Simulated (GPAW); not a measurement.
**InP (honeycomb monolayer): G0W0 on several meshes in GPAW**

Wanted: mesh dependence and cost of G0W0 for InP (honeycomb monolayer).

Calculated with GPAW 26.7.0; LDA and many-body steps on it, plane waves.

Report form: the programs' logs are mostly left out.

## Step 1: Set-up

The cell holds 2 atoms: 1 In and 1 P. Cell: a = 4.130 Å, b = 4.130 Å, c = 11.400 Å, α = 90.0°, β = 90.0°, γ = 120.0°. Vacuum lies along c.

As a file:

```xyz
2
Lattice="4.1299 0.0000 0.0000 -2.0650 3.5766 0.0000 0.0000 0.0000 11.4000" Properties=species:S:1:pos:R:3
In    0.0000    2.3844    5.4666
P     2.0650    1.1922    5.9338
```

The structure was relaxed with LDA. The runs that relaxed it are not among those shown.

## Step 2: Empty states on the mesh, 6×6×1 mesh, 283 bands

This step: GPAW 26.7.0; DFT, LDA, plane waves, PAW.

The sums over transitions need many empty states on a uniform mesh; this step solves for them.

The input, run.py:

```python
import json
import numpy as np
from gpaw.mpi import world
from gpaw import GPAW

calc = GPAW('gs.gpw').fixed_density(kpts={'size': (6, 6, 1), 'gamma': True},
    parallel={'domain': 1, 'band': 1},
    txt='nscf.txt')
calc.diagonalize_full_hamiltonian(nbands=283)
calc.write('full.gpw', mode='all')
res = {}
kpts = calc.get_ibz_k_points()
res['kpts'] = kpts
res['eigenvalues'] = [calc.get_eigenvalues(kpt=k) for k in range(len(kpts))]
res['n_electrons'] = calc.get_number_of_electrons()

if world.rank == 0:
    with open('result.json', 'w') as f:
        json.dump(res, f, default=lambda x: x.tolist())
```

Started as:

```console
$ mpirun -n 7 gpaw python run.py
```

Run time: 37 s. Hardware: 7 MPI ranks of AMD EPYC 7R43, shared host; peak memory 7 GiB; 4.2 min of CPU time.

This step gave:

* gap: 1.194 eV
* k of the valence top: 0.3333, 0.3333, 0
* k of the conduction bottom: 0, 0, 0
* least direct gap: 1.350 eV
* k points computed: 7
* lowest point of the top converged band, above the valence top: 79.5499 eV

On this mesh the gap is 1.194 eV.

## Step 3: 6×6×1

Now the one-shot GW correction: screening in the RPA, then the self-energy of the levels asked for.

This step: G0W0 on LDA, plane waves, PAW.

The input, run.py:

```python
import json
import numpy as np
from gpaw.mpi import world
from gpaw.response.g0w0 import G0W0

gw = G0W0('full.gpw',
    filename='gw',
    kpts=[0, 4],
    bands=(7, 11),
    ecut=24,
    nbands=44,
    truncation='2D',
    integrate_gamma='sphere',
    q0_correction=True,
    frequencies={'type': 'nonlinear', 'domega0': 0.15, 'omega2': 15.0},
    eta=0.1,
    nblocksmax=True)
gw.calculate()
res = {mode: {k: v for k, v in r.items() if k != 'sigma_eskwn'}
       for mode, r in gw.all_results.items()}

if world.rank == 0:
    with open('result.json', 'w') as f:
        json.dump(res, f, default=lambda x: x.tolist())
```

Started as:

```console
$ mpirun -n 8 gpaw python run.py
```

Wall time 15 s (8 MPI ranks); peak memory 2.4 GiB.

This step gave:

```
G0W0 gap on the points computed              : 2.706 eV
least direct G0W0 gap on the computed points : 2.706 eV
Z at the valence top                         : 0.7261
Z at the conduction bottom                   : 0.7344
starting gap on the mesh                     : 1.194 eV
k of the valence top                         : 0, 0, 0
k of the conduction bottom                   : 0, 0, 0
```

The gap on the mesh goes from 1.19 eV to 2.71 eV, a correction of +1.51 eV.

## Step 4: Empty states on the mesh, 9×9×1 mesh, 54 bands

This step: DFT, LDA, plane waves, PAW.

The input, run.py:

```python
import json
import numpy as np
from gpaw.mpi import world
from gpaw import GPAW

calc = GPAW('gs.gpw').fixed_density(kpts={'size': (9, 9, 1), 'gamma': True},
    nbands=63,
    convergence={'bands': 54},
    txt='nscf.txt')
calc.write('full.gpw', mode='all')
res = {}
kpts = calc.get_ibz_k_points()
res['kpts'] = kpts
res['eigenvalues'] = [calc.get_eigenvalues(kpt=k) for k in range(len(kpts))]
res['n_electrons'] = calc.get_number_of_electrons()

if world.rank == 0:
    with open('result.json', 'w') as f:
        json.dump(res, f, default=lambda x: x.tolist())
```

Started as:

```console
$ mpirun -n 8 gpaw python run.py
```

It took 12 s on 8 MPI ranks; peak memory 1.4 GiB; 90 s of CPU time.

Numbers from this step:

| Item | Value |
| --- | --- |
| gap | 1.194 eV |
| k of the valence top | 0.3333, 0.3333, 0 |
| k of the conduction bottom | 0, 0, 0 |
| least direct gap | 1.350 eV |
| k points computed | 12 |
| lowest point of the top converged band, above the valence top | 23.45 eV |

On this mesh the gap is 1.194 eV.

## Step 5: 9×9×1

This step: G0W0 on LDA, plane waves, PAW.

The input, run.py:

```python
import json
import numpy as np
from gpaw.mpi import world
from gpaw.response.g0w0 import G0W0

gw = G0W0('full.gpw',
    filename='gw',
    kpts=[0, 6],
    bands=(7, 11),
    ecut=24,
    nbands=44,
    truncation='2D',
    integrate_gamma='sphere',
    q0_correction=True,
    frequencies={'type': 'nonlinear', 'domega0': 0.15, 'omega2': 15.0},
    eta=0.1,
    nblocksmax=True)
gw.calculate()
res = {mode: {k: v for k, v in r.items() if k != 'sigma_eskwn'}
       for mode, r in gw.all_results.items()}

if world.rank == 0:
    with open('result.json', 'w') as f:
        json.dump(res, f, default=lambda x: x.tolist())
```

Started as:

```console
$ mpirun -n 8 gpaw python run.py
```

Elapsed: 44 s, on 8 MPI ranks; peak memory 3 GiB; 5.4 min of CPU time.

This step gave:

- G0W0 gap on the points computed: 2.703 eV
- least direct G0W0 gap on the computed points: 2.703 eV
- Z at the valence top: 0.7345
- Z at the conduction bottom: 0.7525
- starting gap on the mesh: 1.194 eV
- k of the valence top: 0, 0, 0
- k of the conduction bottom: 0, 0, 0

Against G0W0 in GPAW (6×6×1 mesh, 44 bands, screening to 24 eV, full frequency, Hilbert transform), the gap moves by −0.003 eV.

## Step 6: Side by side

Times are wall times on 8 MPI ranks of AMD EPYC 7R43, shared host, good to a factor of about two.

| run | mesh | bands | screening cutoff (eV) | DFT gap (eV) | gap on the mesh (eV) | direct (eV) | time |
| --- | --- | --- | --- | --- | --- | --- | --- |
| 6×6×1 | 6×6×1 | 44 | 24 | 1.194 | 2.706 | 2.706 | 15 s |
| 9×9×1 | 9×9×1 | 44 | 24 | 1.194 | 2.703 | 2.703 | 44 s |

## Step 7: Outcome

```
6×6×1        : 2.706 eV
9×9×1        : 2.703 eV
known limits : not at the basis limit; no spin-orbit coupling
```

**Reading.** 9×9×1: −0.003 eV against 6×6×1. Bands and cutoff are finite, so the gap is not at the basis limit. The miss can reach some tenths of an eV and take either sign; the mesh is an error of its own. These stock PAW sets were not made for GW. In the G0W0 runs levels were corrected at 2 k points alone, so a gap called «on the mesh» is the least over those, and an edge elsewhere would be missed. Mesh or cutoff lie under what a gap needs, so these runs test behaviour and cost; their gaps are not to be quoted. The many-body steps are scalar-relativistic: spin-orbit coupling is not in them.

[Paths, hosts, dates, memory and timing lines, banners, echoed tables and standing remarks are left out of the program output.]

[Logs are printed without paths, hosts, clocks, repeated set-up lines and the standing remarks that a program may print on its own settings, such as how far it seeks lower states.]

[Runs of the session that timed out or met a known fault of the program may be left out.]

[Hosts, paths, dates, database ids (printed as entryN), source tags and the programs' standing remarks are cut or masked in the printed files.]
